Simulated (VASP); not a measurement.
# Work function of Cd(0001) from the bulk Fermi level and a slab's vacuum level

## Problem

The work function of a metal face sets its threshold for photoemission and its contact potential against another metal. For the basal face of hexagonal cadmium it can be computed from a slab with vacuum on both sides. The slab supplies a vacuum level, but its Fermi level is that of a film a few nanometres thick or less. The Fermi level of the bulk crystal comes from a separate calculation, whose zero of energy is a different one.

The table gives the computed levels of both runs. The core potentials $C$ are potential energies of an electron, so they shift with the same sign as the energy levels.

| quantity | symbol | value | unit | origin |
| --- | --- | --- | --- | --- |
| Fermi level of the bulk crystal, on that run's own zero | $E_b$ | 2.724 | eV | computed [1] |
| vacuum level above the upper face, on the slab's zero | $V_{vac}$ | 4.260 | eV | computed [1] |
| Fermi level of the slab | $E_s$ | 0.5397 | eV | computed [1] |
| distance between the slab's outer atomic planes | $t$ | 20.27 | Å | computed [1] |
| electrostatic potential at the core of Cd in the bulk | $C_{b,Cd}$ | −39.6899 | eV | computed [1] |
| the same at the Cd atom nearest the middle of the slab | $C_{s,Cd}$ | −41.9497 | eV | computed [1] |
| core potential at the outermost atom, Cd | $C_{s,out}$ | −41.7236 | eV | computed [1] |
| core potential at the Cd atom of the next layer outwards | $C_{s,next}$ | −41.8859 | eV | computed [1] |

[1] Computed: VASP 6.6.1, plane waves and PAW, Kohn-Sham DFT, PBE.

(a) Explain how a core potential connects the two energy zeros, and find the shift between them.

(b) Place the bulk Fermi level on the slab's zero and find the work function.

(c) Find the work function from the slab's own Fermi level.

(d) Judge from the core potentials whether the middle of the slab is bulk-like enough to decide between the two results.

## Solution

### A common zero from the atomic cores

A periodic calculation fixes the electrostatic potential only up to a constant, and this constant differs between the bulk cell and the slab cell. Deep inside a sufficiently thick slab the charge density is that of the bulk. The two potentials then differ there by the constant alone, and the potential at an atomic core serves as a local marker of it:

$$\delta_{\mathrm{Cd}} = C_{s,\mathrm{Cd}} - C_{b,\mathrm{Cd}}.$$

The approximation is that the atom nearest the middle of this slab already has bulk surroundings. With the tabulated values,

$$\delta_{\mathrm{Cd}} = -41.9497\ \text{eV} - (-39.6899\ \text{eV}) = -2.260\ \text{eV}.$$

Cadmium is the only element present, so the mean shift is the same, $\bar\delta = -2.260$ eV.

### The bulk Fermi level below the vacuum

On the slab's zero the bulk Fermi level lies at

$$E_b' = E_b + \bar\delta = 2.724\ \text{eV} - 2.260\ \text{eV} = 0.4640\ \text{eV},$$

and the work function is

$$\Phi = V_{vac} - E_b' = 4.260\ \text{eV} - 0.4640\ \text{eV} = 3.796\ \text{eV}.$$

Written out in full, the formula separates into a slab part and a bulk part:

$$\Phi = (V_{vac} - C_{s,\mathrm{Cd}}) - (E_b - C_{b,\mathrm{Cd}}).$$

Each bracket contains levels from one run only, so a constant added to all energies of either run cancels. Subtracting $E_b$ from $V_{vac}$ without the shift would give 1.536 eV, a number that depends on the arbitrary zeros and has no physical meaning.

### The film's own Fermi level

The direct reading needs no alignment:

$$\Phi_{dir} = V_{vac} - E_s = 4.260\ \text{eV} - 0.5397\ \text{eV} = 3.720\ \text{eV}.$$

The vacuum level is common to both routes. They differ only by the distance between the two Fermi levels,

$$\Delta_q = E_s - E_b' = 0.5397\ \text{eV} - 0.4640\ \text{eV} = 0.0757\ \text{eV}.$$

### How bulk-like the middle is

The outer planes are 20.27 Å apart. With a layer spacing of roughly 3 Å, this is a slab of about eight atomic layers, and its middle is only a few layers from either face. In a settled interior, neighbouring layers would have the same core potential. Here the next layer outwards differs from the middle one by

$$\Delta C = C_{s,next} - C_{s,\mathrm{Cd}} = -41.8859\ \text{eV} - (-41.9497\ \text{eV}) = 0.064\ \text{eV}.$$

Had that layer been taken as the marker, the work function would have come out lower by this amount, at 3.732 eV, close to the direct value.

| quantity | this estimate | held against | unit | estimate less reference |
| --- | --- | --- | --- | --- |
| work function by the bulk reference; reference: the slab's own Fermi level | 3.796 | 3.720 (a) | eV | +0.076 |

(a) Full calculation, as in [1].

The reference is the direct reading from the same slab at the same PBE level, not a measurement. The bulk route lies 0.076 eV above it, about as much as the choice between two inner layers changes the result. These data therefore do not show which value is nearer to that of a thick crystal.

Two causes can be weighed by sign:

- **Unsettled middle.** To close the gap alone, the settled core potential would have to lie higher than the value used, by slightly more than $\Delta C$. The core potentials fall from the surface towards the middle. If that fall continued in a thicker slab, $\Phi$ would rise and the gap would widen. The argument is not conclusive: in the full calculation the fall is uneven, with a step of only about 0.02 eV just before the larger last one, so the trend cannot safely be extended to a thicker slab.
- **Confinement in the film.** The Fermi level of a metal film swings with thickness as subbands cross it. A film level that happens to lie high at this thickness would give the observed sign. This remains a conjecture, since one thickness cannot reveal a swing.

The different k meshes of the two runs can add a few hundredths of an electronvolt in either direction. The plane-wave cutoffs also differ, 420 eV in the bulk and 320 eV in the slab, and any resulting change in the core potentials enters the shift directly.

The bulk reference should converge sooner with thickness than the film's own level, but only once the middle has settled. This slab has not reached that point to better than several hundredths of an electronvolt. The computed work function is thus about 3.8 eV, with a doubt of somewhat under 0.1 eV from the alignment and the film. The error of PBE itself is common to both routes and is not tested by their comparison.

### The limiting input

The accuracy of the bulk route is limited by $C_{s,\mathrm{Cd}}$, the core potential in the middle of the slab. The work function depends on it linearly with slope $-1$: if it is too low by 0.05 eV, $\Phi$ is too high by 0.05 eV. Because the shift is a small difference between two potentials near 40 eV, an error of one part in a thousand in either of them already changes $\Phi$ by 0.04 eV. Thicker slabs, run with the bulk's cutoff and a matching in-plane k mesh, would show whether $V_{vac} - C_{s,\mathrm{Cd}}$ has settled and how far the film's Fermi level still swings.

Wall times in the study that this comes from, which may hold more runs than are used here (VASP, PBE, Cd), all on 4 MPI ranks of Intel Xeon 6975P-C (Granite Rapids), shared host:

| run | atoms | k-mesh | cutoff | wall time |
| --- | --- | --- | --- | --- |
| cell relaxation | 2 | 15×15×7 | 420 eV | 32 s |
| relaxation of atoms | 8 | 12×12×1 | 320 eV | 13 s |
| SCF | 8 | 12×12×1 | 320 eV | 19 s |
